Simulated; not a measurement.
# Bands by layer and vacuum level of the (110) face of zinc-blende AlP (30-atom slab), part 2 of 3

How far below the vacuum do the levels of the (110) face of zinc-blende AlP (30-atom slab) lie, and where along the normal do they sit?

DFT, PBEsol, plane-wave PAW, scalar-relativistic; PAW set soft_1.

So far: The starting structure; Relaxing the atoms.

## 2. Relaxing the atoms (continued)

The steps of the relaxation:

| step | energy less that of the first step (eV) | largest force component (eV/Å) |
| --- | --- | --- |
| 1 | 0.0000 | 2.8643 |
| 2 | -0.8874 | 0.8872 |
| 3 | -1.0512 | 0.1417 |
| 4 | -1.0599 | 0.0501 |
| 5 | -1.0607 | 0.0271 |

Forces are held to the 4 operations that the run works with; a distortion that breaks them can't arise in this run.

The atoms that moved most (Å):

| atom | dx | dy | dz | length |
| --- | --- | --- | --- | --- |
| Al2 | 0.000 | 0.397 | -0.192 | 0.441 |
| Al29 | 0.000 | 0.397 | 0.192 | 0.441 |
| P1 | 0.000 | 0.136 | 0.062 | 0.149 |
| P30 | 0.000 | 0.136 | -0.062 | 0.149 |
| Al3 | 0.000 | -0.028 | 0.112 | 0.116 |
| Al27 | 0.000 | -0.028 | -0.112 | 0.116 |
| P6 | 0.000 | 0.014 | 0.042 | 0.044 |
| P26 | 0.000 | 0.014 | -0.042 | 0.044 |

The relaxed structure:

```cif
data_structure
_symmetry_space_group_name_H-M 'P 1'
_symmetry_Int_Tables_number 1
_cell_length_a 3.8629
_cell_length_b 5.4630
_cell_length_c 41.3405
_cell_angle_alpha 90.000
_cell_angle_beta 90.000
_cell_angle_gamma 90.000
_cell_volume 872.41
loop_
_atom_site_label
_atom_site_type_symbol
_atom_site_fract_x
_atom_site_fract_y
_atom_site_fract_z
_atom_site_occupancy
P1 P 0.50000 0.27486 0.83218 1
Al2 Al 0.00000 0.07276 0.81637 1
Al3 Al 0.50000 0.49496 0.78305 1
P4 P 0.00000 0.74562 0.78018 1
Al5 Al 0.00000 0.99981 0.73328 1
P6 P 0.50000 0.25250 0.73462 1
Al7 Al 0.50000 0.49864 0.68748 1
P8 P 0.00000 0.74934 0.68676 1
Al9 Al 0.00000 0.00058 0.64013 1
P10 P 0.50000 0.25084 0.64037 1
Al11 Al 0.50000 0.50000 0.59344 1
P12 P 0.00000 0.75000 0.59344 1
Al13 Al 0.00000 0.00000 0.54672 1
P14 P 0.50000 0.25000 0.54672 1
Al15 Al 0.50000 0.50000 0.50000 1
P16 P 0.00000 0.75000 0.50000 1
Al17 Al 0.00000 0.00000 0.45328 1
P18 P 0.50000 0.25000 0.45328 1
Al19 Al 0.50000 0.50000 0.40656 1
P20 P 0.00000 0.75000 0.40656 1
Al21 Al 0.00000 0.00058 0.35987 1
P22 P 0.50000 0.25084 0.35963 1
Al23 Al 0.50000 0.49864 0.31252 1
P24 P 0.00000 0.74934 0.31324 1
Al25 Al 0.00000 0.99981 0.26672 1
P26 P 0.50000 0.25250 0.26538 1
Al27 Al 0.50000 0.49496 0.21695 1
P28 P 0.00000 0.74562 0.21982 1
Al29 Al 0.00000 0.07276 0.18363 1
P30 P 0.50000 0.27486 0.16782 1
```

A gap read on the k-mesh alone can miss the band edges.

Numbers from this step:

```
free energy                                                         : -18983.3971 eV
Fermi energy                                                        : 2.325 eV
symmetry operations                                                 : 4
gap on the k-mesh                                                   : 1.082 eV
ionisation potential, upper face                                    : 5.707 eV
upper vacuum level less the lowest empty level (Kohn–Sham affinity) : 4.624 eV
ionisation potential, lower face                                    : 5.707 eV
```

The relaxation ends 35 meV an atom lower, with a largest force component of 0.027 eV/Å on the free atoms.

## 3. Layer-resolved bands, DOS and potential

The main run: bands along the zone's path, each state's share in the top and middle regions, the DOS and the planar potential.

input.yaml

```yaml
crystal:
  lattice:
    - [3.8629243456, 0.0, 0.0]
    - [0.0, 5.463, 0.0]
    - [0.0, 0.0, 41.3404704194]
  atoms:
    - { symbol: P, position: [0.5, 0.2748554674, 0.8321848043] }
    - { symbol: Al, position: [0.0, 0.0727575617, 0.8163652929] }
    - { symbol: Al, position: [0.5, 0.4949643752, 0.7830456659] }
    - { symbol: P, position: [1.0, 0.7456206778, 0.7801777564] }
    - { symbol: Al, position: [0.0, -0.0001894925, 0.7332809849] }
    - { symbol: P, position: [0.5, 0.2524999377, 0.7346199443] }
    - { symbol: Al, position: [0.5, 0.4986441221, 0.6874830724] }
    - { symbol: P, position: [1.0, 0.7493391313, 0.686755855] }
    - { symbol: Al, position: [0.0, 0.0005839288, 0.640129289] }
    - { symbol: P, position: [0.5, 0.2508407113, 0.6403716281] }
    - { symbol: Al, position: [0.5, 0.5, 0.593441712] }
    - { symbol: P, position: [1.0, 0.75, 0.593441712] }
    - { symbol: Al, position: [0.0, 0.0, 0.546720856] }
    - { symbol: P, position: [0.5, 0.25, 0.546720856] }
    - { symbol: Al, position: [0.5, 0.5, 0.5] }
    - { symbol: P, position: [1.0, 0.75, 0.5] }
    - { symbol: Al, position: [0.0, 0.0, 0.453279144] }
    - { symbol: P, position: [0.5, 0.25, 0.453279144] }
    - { symbol: Al, position: [0.5, 0.5, 0.406558288] }
    - { symbol: P, position: [1.0, 0.75, 0.406558288] }
    - { symbol: Al, position: [0.0, 0.0005839288, 0.359870711] }
    - { symbol: P, position: [0.5, 0.2508407113, 0.3596283719] }
    - { symbol: Al, position: [0.5, 0.4986441221, 0.3125169276] }
    - { symbol: P, position: [1.0, 0.7493391313, 0.313244145] }
    - { symbol: Al, position: [0.0, -0.0001894925, 0.2667190151] }
    - { symbol: P, position: [0.5, 0.2524999377, 0.2653800557] }
    - { symbol: Al, position: [0.5, 0.4949643752, 0.2169543341] }
    - { symbol: P, position: [1.0, 0.7456206778, 0.2198222436] }
    - { symbol: Al, position: [0.0, 0.0727575617, 0.1836347071] }
    - { symbol: P, position: [0.5, 0.2748554674, 0.1678151957] }
kpoints:
  mp_grid: { grid: [8, 6, 1] }
scf:
  occupations: { method: fermi_dirac, width: 0.02 }
  n_extra_bands: 32
hamiltonian:
  xc: pbesol
  pseudopotentials: { kind: paw, paw: { folder: soft_1 }, xc_functional: pbe }
output:
  forces: true
  write_potential: true
  volumetric_format: []
  dos:
    projected:
      site_lists:
        layer_1: [1, 0]
        layer_2: [2, 3]
        layer_3: [4, 5]
        middle: [14, 15]
        other_layers: [6, 7, 8, 9, 10, 11, 12, 13, 16, 17, 18, 19, 20, 21, 22, 23, 24, 25, 26, 27, 28, 29]
    de: 0.05
    e_range: [-30, 12]
    method: { smearing: { sigma: 0.12, scheme: gaussian } }
  eigenstates:
    kpoints:
      - [0.5, 0.0, 0.0]
      - [0.45, 0.0, 0.0]
      - [0.4, 0.0, 0.0]
      - [0.35, 0.0, 0.0]
      - [0.3, 0.0, 0.0]
      - [0.25, 0.0, 0.0]
      # [... 28 more points ...]
      - [0.5, 0.125, 0.0]
      - [0.5, 0.0625, 0.0]
    e_range: [-8.0, 6.0]
    unfold:
      supercell_matrix: [[1, 0, 0], [0, 1, 0], [0, 0, 1]]
      layers:
        axis: 3
        edges: [0.071058, 0.24327, 0.426646, 0.573354, 0.75883, 0.92894]
```

On the command line:

```console
$ dft run input.yaml --threads 4 --pin off --max-ram 11264MiB --backend cpu --events-out ev --progress --plain --runs-dir out
```

Numbers of over 12 decimals in the logs are rounded to 6 here.

Log:

```text
[...]
Crystal: 30 atoms, lattice volume = 872.414 Å³
Basis set: ecut = 420 eV, 17101 PW (Γ), exchange–correlation on 54×80×576 points (8 copies of the dense FFT grid, shifted against one another)
Bands: 92, of which v1, the nominal top of the filled ones, is band 60 counted from 1 (59 counted from 0)
Symmetry: 4 space group operations
[...]
k-points: 20 of 48 (time reversal used)
[...]
SCF iter   1: F=—  HF=-18989.856582 eV  |F-HF|=—  |Δ(HF+E_count)|=         —  Δρ=3.93e-2  dr2=1.98e1  ethr=3.10e-3  ⟨swp⟩=9.2  Hψ=10823  notcnv=0  defer=152
[...]
SCF iter  11: F=-18983.420077 eV  HF=-18983.420077 eV  |F-HF|=4.91e-9  |Δ(HF+E_count)|=   1.22e-7  Δρ=9.73e-7  dr2=2.28e-8  ethr=8.33e-11  ⟨swp⟩=26.8  Hψ=21230  notcnv=0
SCF 1 converged in 11 iterations: F = -18983.420077 eV  dr2 = 2.28e-8
[...]
NSCF: frozen V_eff on 36 k-points
[...]
SCF converged after 11 iterations
Free energy (F): -18983.420077 eV
[...]
Internal energy: -18983.420077 eV  (E = F + TS)
E sigma→0 (E₀):  -18983.420077 eV
Fermi energy:    2.324678 eV
[...]
--- Forces (eV/Å), atoms counted from 1 ---
  atom   1  P      0.00000000     0.01101359     0.00358933
  atom   2  Al    -0.00000000    -0.00727388    -0.00930964
  atom   3  Al    -0.00000000    -0.00690330    -0.02713429
  atom   4  P     -0.00000000     0.00226448     0.01682973
  atom   5  Al    -0.00000000    -0.00640913    -0.00348478
  atom   6  P     -0.00000000     0.00461711     0.02605101
  atom   7  Al     0.00000000     0.01011704    -0.01772126
  atom   8  P      0.00000000    -0.00412363     0.01021457
  atom   9  Al    -0.00000000    -0.00338655     0.00201124
  atom  10  P      0.00000000    -0.00135303     0.00412847
  atom  11  Al    -0.00000000    -0.00216062     0.03600659
  atom  12  P      0.00000000     0.00841874    -0.00303089
  atom  13  Al    -0.00000000    -0.00546916     0.00235638
  atom  14  P      0.00000000    -0.00270395     0.00473803
  atom  15  Al    -0.00000000     0.00584348    -0.00000000
  atom  16  P      0.00000000     0.00084853     0.00000000
  atom  17  Al    -0.00000000    -0.00546916    -0.00235638
  atom  18  P      0.00000000    -0.00270395    -0.00473803
  atom  19  Al     0.00000000    -0.00216062    -0.03600659
  atom  20  P      0.00000000     0.00841874     0.00303089
  atom  21  Al    -0.00000000    -0.00338655    -0.00201124
  atom  22  P      0.00000000    -0.00135303    -0.00412847
  atom  23  Al    -0.00000000     0.01011704     0.01772126
  atom  24  P      0.00000000    -0.00412363    -0.01021457
  atom  25  Al    -0.00000000    -0.00640913     0.00348478
  atom  26  P      0.00000000     0.00461711    -0.02605101
  atom  27  Al    -0.00000000    -0.00690330     0.02713429
  atom  28  P     -0.00000000     0.00226448    -0.01682973
  atom  29  Al    -0.00000000    -0.00727388     0.00930964
  atom  30  P      0.00000000     0.01101359    -0.00358933
  max |Σ_I F_I| component: 1.25e-5 eV/Å
--- Band table (eV; the first three rows and the last of 20) ---
  k-point 0: bands = [... 56 lower, 1.7219, 1.7348, 1.7691, 1.7800, 3.3014, 3.4774, 3.6895, 3.9585, ... 28 higher]
  k-point 1: bands = [... 56 lower, 1.5588, 1.5605, 1.6344, 1.6382, 3.4719, 3.6393, 3.8525, 4.1196, ... 28 higher]
  k-point 2: bands = [... 56 lower, 1.2059, 1.2159, 1.4612, 1.4627, 3.9242, 4.0587, 4.2756, 4.5313, ... 28 higher]
  k-point 19: bands = [... 56 lower, 0.9946, 0.9994, 1.4083, 1.4371, 3.9969, 4.0362, 4.6361, 4.8281, ... 28 higher]
```

Elapsed: 5.1 min, on 4 threads of Intel Xeon at 2.50GHz (Skylake/Cascade Lake), shared host; peak memory 3.6 GiB.

This step gave:

```yaml
free_energy: -18983.4201 eV
gap_on_the_k_mesh: 1.083 eV
zero_of_energy: valence-band maximum
share_of_occupied_states_in_no_projected_shell: 0.008 of the occupied states in the window
ionisation_potential_upper_face: 5.708 eV
upper_vacuum_level_less_the_lowest_empty_level_kohn_sham_affinity: 4.625 eV
ionisation_potential_lower_face: 5.708 eV
```

A(k,E), total over k along the path and E. Zero: valence-band maximum.

Ten even steps from '_' (0.2 eV⁻¹) to '@' (23.1 eV⁻¹), each cell a mean:
```
::::::::::--====++++++++==----==++++++******====----==++**++==--------::::
--::::----==++==++==----------::::------====++==----==++++--::::::--------
--------======++--::::----==================--========--::==++--==--------
------==----::::::::::::::----==========::................::--==----------
----::::::::......::::::::::::::::::....__________..............::::::::--
..........______..............________________________________......::::..
......____________________________________________________________........
__________________________________________________________________________
________________..::::::::......__________________________________________
............::--==++====++++++++==------::::::::::::......................
::::::::::----====--------====**%%@@@@@@##****++++==========----::::::::::
------==========----------======++****##**==--======--------======--------
******++========================--......--++--::::------------==++++++++**
++================--::::::----::............====::::::--------====++****++
::::::--======--::::::::::::..........::::....::----------------::::..::::
__..::----::::::::::::::................::::::..............______________
----::::......................::..........::--==::....____________....::--
====--------::::::::::::::--::::..........::::--++++==--------====++++====
::::::..............::::......::::::::::::........::==============--::::::
______________________________________________________........____________
__________________________________________________________________________
__________________________________________________________________________
```
Columns: k along the path (Å⁻¹) from 0 to 2.78 (not evenly spaced); rows upwards: E (eV) from -7.16 to 4.77.

A(k,E), top over k along the path and E. Zero: valence-band maximum.

Ten even steps from '0' (0.03 eV⁻¹) to '9' (3.06 eV⁻¹), each cell a mean:
```
2223224545544334555576544445553222222
3333334433333333344454443344433323333
3333444432233333444443233333334443333
3333322233333344444433332111112233333
2221122222222222333211112232222111222
1112210012222111000000000001111221111
2221000000000000000000000000000012222
1100000000000000000000000000000000011
0000000112222111111111000000000000000
3322223345555666554444443333333333333
3333333444444456899965544443333333333
5555444444444445544564333433333334455
3333344444444333211125422333334443333
2222344433222222111111343223333344432
3323444322222211111222113322222111223
1123322211111111111112331110000000001
3332221111111111111112233211000011223
5443222111112222111111223444444456655
1111000111111111111111111233333332111
0000000000000000000000000001111000000
0000000000000000000000000000000000000
0000000000000000000000000000000000000
```
Columns: k along the path (Å⁻¹) from 0 to 2.78 (not evenly spaced); rows upwards: E (eV) from -7.16 to 4.77.

A(k,E), middle over k along the path and E. Zero: valence-band maximum.

Values in eV⁻¹, 12 rows by 16 columns, each cell a mean:
```
1.28 1.38 2.17 2.53 2.55 1.79 1.66 2.13 2.51 2.49 1.87 2.28 2.71 1.63 1.58 1.36
1.67 1.92 1.83 1.72 1.35 1.74 2.08 2.22 2.25 1.79 2.00 1.83 1.70 2.17 1.76 1.65
1.44 1.37 0.88 0.68 1.01 1.00 0.95 0.86 0.54 0.21 0.20 0.28 0.35 0.78 1.48 1.42
0.73 0.36 0.17 0.25 0.49 0.43 0.26 0.18 0.16 0.12 0.11 0.12 0.12 0.15 0.35 0.74
0.18 0.20 0.28 0.54 1.09 0.92 0.48 0.32 0.28 0.24 0.20 0.19 0.18 0.16 0.17 0.18
0.71 0.74 1.22 1.96 1.89 2.13 2.72 3.17 2.87 2.31 1.84 1.57 1.47 1.14 0.82 0.73
2.36 2.52 2.19 1.84 1.82 1.93 2.26 2.33 2.59 2.13 1.85 1.86 1.80 2.19 2.34 2.28
2.57 2.21 2.36 1.95 1.48 1.52 1.15 0.71 0.70 1.35 1.64 1.51 1.81 2.07 2.52 2.72
0.87 1.44 1.28 1.12 1.13 0.80 0.63 0.88 0.99 1.27 0.90 1.02 0.88 0.61 0.44 0.58
1.86 1.57 1.39 1.18 1.11 1.30 1.24 0.92 0.90 1.17 2.20 1.88 1.46 1.74 2.13 2.03
0.58 0.42 0.34 0.43 0.50 0.41 0.54 0.68 0.68 0.54 0.40 0.96 1.38 1.10 0.66 0.61
0.08 0.08 0.07 0.07 0.07 0.07 0.07 0.08 0.08 0.07 0.08 0.11 0.13 0.11 0.09 0.09
```
Columns: k along the path (Å⁻¹) from 0 to 2.78 (not evenly spaced); rows upwards: E (eV) from -7.16 to 4.77.

Peaks of A(k,E) at the labelled points: for each region the eleven nearest the zero at most, each over 6 % of that point's highest, and the highest may be left out; weight and spread sum the levels within three half widths or 0.3 eV, so near peaks share levels. Peaks of the spectral function, the first 40 of 111 rows:

| point | weight on | E (eV) | A (1/eV) | weight near the peak | rms spread of levels (eV) |
| --- | --- | --- | --- | --- | --- |
| X | total | -4.46 | 13.38 | 11 | 0.169 |
| X | total | -2.16 | 18.57 | 19 | 0.303 |
| X | total | -0.52 | 4.657 | 4 | 0.267 |
| X | total | 1.1 | 4.299 | 3 | 0.23 |
| X | total | 1.7 | 4.905 | 5 | 0.379 |
| X | total | 2.46 | 8.991 | 10 | 0.316 |
| X | total | 2.88 | 8.585 | 10 | 0.329 |
| X | total | 3.86 | 8.999 | 10 | 0.339 |
| X | total | 4.48 | 6.052 | 8 | 0.39 |
| X | top | -4.56 | 2.117 | 1.921 | 0.204 |
| X | top | -3 | 1.41 | 0.976 | 0.185 |
| X | top | -1.36 | 1.89 | 1.804 | 0.257 |
| X | top | -0.5 | 1.49 | 1.007 | 0.218 |
| X | top | 1.1 | 1.201 | 0.703 | 0.071 |
| X | top | 2.52 | 0.939 | 1.073 | 0.286 |
| X | top | 2.88 | 1.152 | 1.274 | 0.327 |
| X | top | 3.36 | 1.081 | 1.568 | 0.406 |
| X | top | 3.9 | 1.078 | 1.404 | 0.383 |
| X | top | 4.46 | 0.974 | 1.307 | 0.378 |
| X | middle | -5.24 | 1.73 | 1.608 | 0.229 |
| X | middle | -4.44 | 2.67 | 2.221 | 0.183 |
| X | middle | -2.16 | 4.931 | 4.356 | 0.26 |
| X | middle | -1.08 | 1.409 | 1.245 | 0.277 |
| X | middle | 1.66 | 1.559 | 1.186 | 0.24 |
| X | middle | 2.44 | 1.89 | 2.001 | 0.296 |
| X | middle | 2.9 | 1.896 | 2.14 | 0.328 |
| X | middle | 3.84 | 2.133 | 2.024 | 0.288 |
| X | middle | 4.5 | 1.09 | 1.593 | 0.418 |
| Γ | total | -5.16 | 6.363 | 6 | 0.207 |
| Γ | total | -3.46 | 7.138 | 7 | 0.267 |
| Γ | total | -3.04 | 7.027 | 9 | 0.386 |
| Γ | total | -1.82 | 10.3 | 12 | 0.333 |
| Γ | total | -1.24 | 8.751 | 11 | 0.387 |
| Γ | total | -0.7 | 9.528 | 12 | 0.365 |
| Γ | total | -0.12 | 13.1 | 11 | 0.181 |
| Γ | total | 2.84 | 6.628 | 8 | 0.337 |
| Γ | total | 3.3 | 6.772 | 7 | 0.325 |
| Γ | total | 4.56 | 15.49 | 16 | 0.272 |
| Γ | top | -4.06 | 0.507 | 0.57 | 0.34 |
| Γ | top | -3.48 | 0.736 | 0.791 | 0.296 |

The DOS has structure finer than the step of the table below, so its rows give means over 0.5 eV, whole bins alone (the curve runs from -13.3 to 4.52 eV). Peaks (eV: height): total -4.98: 31.1, -1.98: 25.3, -1.38: 27.8, 3.62: 26.7; P 3p -4.98: 17.4, -1.98: 16.8, -1.38: 19.8, -0.38: 14.6; Al 3p -9.28: 7.16, -1.98: 7.06, -1.48: 6.75, 3.62: 8.90; P 3s -9.28: 15.8, 3.52: 2.75; Al 3s -9.78: 2.36, -4.98: 9.94, 3.52: 5.52.

Table of DOS by E, zero at the valence-band maximum; means over each step; values in states/eV/cell:

| E (eV) | total | P 3p | Al 3p | P 3s | Al 3s |
| --- | --- | --- | --- | --- | --- |
| -12.0 | 5.9e-4 | 0 | 1.4e-5 | 3.1e-4 | 2.6e-4 |
| -11.5 | 1.01 | 0.0149 | 0.0987 | 0.509 | 0.381 |
| -11.0 | 4.70 | 0.133 | 0.889 | 2.32 | 1.34 |
| -10.5 | 8.13 | 0.282 | 2.02 | 4.16 | 1.64 |
| -10.0 | 14.0 | 0.409 | 3.73 | 7.91 | 1.95 |
| -9.5 | 21.6 | 0.391 | 6.05 | 13.4 | 1.68 |
| -9.0 | 10.3 | 0.123 | 3.04 | 6.73 | 0.348 |
| -8.5 | 0.265 | 0.00421 | 0.0780 | 0.175 | 0.00718 |
| -8.0 | 0 | 0 | 0 | 0 | 0 |
| -7.5 | 0 | 0 | 0 | 0 | 0 |
| -7.0 | 0 | 0 | 0 | 0 | 0 |
| -6.5 | 0 | 0 | 0 | 0 | 0 |
| -6.0 | 0.0215 | 0.0113 | 0.00465 | 1.4e-4 | 0.00518 |
| -5.5 | 4.06 | 2.23 | 0.703 | 0.0763 | 1.02 |
| -5.0 | 23.9 | 13.4 | 2.35 | 0.757 | 7.33 |
| -4.5 | 12.5 | 6.91 | 1.39 | 0.886 | 3.27 |
| -4.0 | 6.60 | 3.70 | 0.770 | 0.691 | 1.39 |
| -3.5 | 9.25 | 5.48 | 2.12 | 0.619 | 0.957 |
| -3.0 | 15.7 | 9.71 | 4.19 | 0.593 | 1.11 |
| -2.5 | 17.8 | 11.2 | 4.82 | 0.560 | 1.06 |
| -2.0 | 23.0 | 15.2 | 6.36 | 0.390 | 0.792 |
| -1.5 | 24.9 | 17.5 | 6.15 | 0.335 | 0.631 |
| -1.0 | 22.5 | 17.0 | 4.75 | 0.227 | 0.327 |
| -0.5 | 15.8 | 12.9 | 2.20 | 0.319 | 0.137 |
| 0.0 | 3.83 | 3.35 | 0.337 | 0.0505 | 0.0163 |
| 0.5 | 0.00173 | 0.00147 | 1.9e-4 | 1.9e-5 | 0 |
| 1.0 | 0.200 | 0.0167 | 0.138 | 0.0277 | 0.00207 |
| 1.5 | 1.61 | 0.179 | 1.00 | 0.225 | 0.0485 |
| 2.0 | 4.89 | 0.607 | 2.71 | 0.642 | 0.349 |
| 2.5 | 8.62 | 1.28 | 4.07 | 0.838 | 1.18 |
| 3.0 | 15.8 | 2.54 | 5.75 | 1.76 | 3.09 |
| 3.5 | 23.1 | 4.24 | 7.47 | 2.40 | 4.94 |
| 4.0 | 17.5 | 3.50 | 5.46 | 1.45 | 3.54 |

Sums over each group's atoms; a table of it gives point samples, which can step over narrow peaks. The DOS of the group by E, zero at the valence-band maximum; 7 of 20 lines; values in states/eV:

| E (eV) | other layers: P 3p | other layers: Al 3p | other layers: P 3s | other layers: Al 3s | middle: P 3p | layer 2: P 3p | layer 3: P 3p |
| --- | --- | --- | --- | --- | --- | --- | --- |
| -12 | 0 | 0 | 2.0e-5 | 1.7e-5 | 0 | 0 | 0 |
| -11 | 0.105 | 0.708 | 1.79 | 1.03 | 0.0110 | 0.00624 | 0.00867 |
| -10 | 0.298 | 2.67 | 5.63 | 1.40 | 0.0275 | 0.0263 | 0.0279 |
| -9 | 0.0574 | 1.64 | 3.60 | 0.146 | 6.3e-4 | 0.0105 | 0.00475 |
| -8 | 0 | 0 | 0 | 0 | 0 | 0 | 0 |
| -7 | 0 | 0 | 0 | 0 | 0 | 0 | 0 |
| -6 | 0.00193 | 8.2e-4 | 2.2e-5 | 8.3e-4 | 7.0e-5 | 2.9e-4 | 4.5e-4 |
| -5 | 12.1 | 1.94 | 0.565 | 6.78 | 1.18 | 0.944 | 1.05 |
| -4 | 2.75 | 0.557 | 0.522 | 0.950 | 0.246 | 0.435 | 0.182 |
| -3 | 7.43 | 3.23 | 0.432 | 0.806 | 0.644 | 0.736 | 0.692 |
| -2 | 12.4 | 5.18 | 0.258 | 0.584 | 1.13 | 1.01 | 1.18 |
| -1 | 12.2 | 3.34 | 0.140 | 0.212 | 1.09 | 0.903 | 0.998 |
| 0 | 1.66 | 0.141 | 0.00904 | 0.00408 | 0.145 | 0.147 | 0.167 |
| 1 | 0.00871 | 0.0735 | 0.0185 | 7.9e-4 | 1.4e-4 | 8.3e-4 | 7.8e-4 |
| 2 | 0.353 | 1.74 | 0.498 | 0.206 | 0.0211 | 0.0536 | 0.0238 |
| 3 | 1.78 | 4.37 | 1.34 | 2.15 | 0.143 | 0.153 | 0.152 |
| 4 | 2.48 | 3.89 | 1.00 | 2.49 | 0.228 | 0.213 | 0.258 |

[end of part 2 of 3]

[Logs are printed without paths, hosts, clocks, repeated set-up lines and the standing remarks that a program may print on its own settings, such as how far it seeks lower states.]

[Hosts, paths, dates, database ids (printed as entryN), source tags and the programs' standing remarks are cut or masked in the printed files.]

[Maps of the electrostatic potential energy from the program leave out the sawtooth potential of an applied field or a dipole correction, so their vacuum need not be flat; work functions include it.]
